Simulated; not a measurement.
Records of electronic-structure calculations.

Current across vacuum gaps: Os(0001) / 4.0 Å vacuum / Os(0001) and others. The cell holds 24 atoms: 24 Os. Cell: a = 2.734 Å, b = 2.734 Å, c = 65.517 Å, α = 90.0°, β = 90.0°, γ = 120.0°. It derives from Os. Regions: left lead, 12 atoms (12 Os); right lead, 12 atoms (12 Os). Vacuum lies along c. The calculation used plane-wave DFT, PBE, PAW files; density and current solved under bias between two reservoirs (Landauer), atoms on ideal sites; PAW set soft_1 (and 2 further levels or steps), with cutoff 420 eV, 8×8×1 k-mesh, Fermi-Dirac occupations, smearing width 0.1 eV, left face Os(0001), right face Os(0001), gap 4 A, plane to plane, PAW set soft 1 in one of its runs. The I/V at 0.4 V, gap 4 Å is 0.2088 G0 per cell, the I/V at 0.4 V, gap 5.5 Å is 0.02682 G0 per cell and the decay constant β between the two widest gaps is 1.37 Å⁻¹. The apparent barrier ħ²β²/8m from the widest gaps is 1.78 eV. It took 2 runs, 17 min in all on 4 threads of Arm Neoverse V1, shared host (the runs of this entry). Between the two widest gaps the current (at 0.4 V) falls by a factor of 3.9 per ångström (β = 1.4 Å⁻¹), an apparent barrier of 1.8 eV. The gaps are counted from plane to plane of nuclei. The program's warnings: xc potential rough in thin density. That is far under a work function; overlap of the surface potentials can't be assumed to explain it, and resonant states of the two faces may carry the current. Spin-orbit coupling is left out, which matters for Os.

[Hosts, paths, dates, database ids (printed as entryN), source tags and the programs' standing remarks are cut or masked in the printed files.]
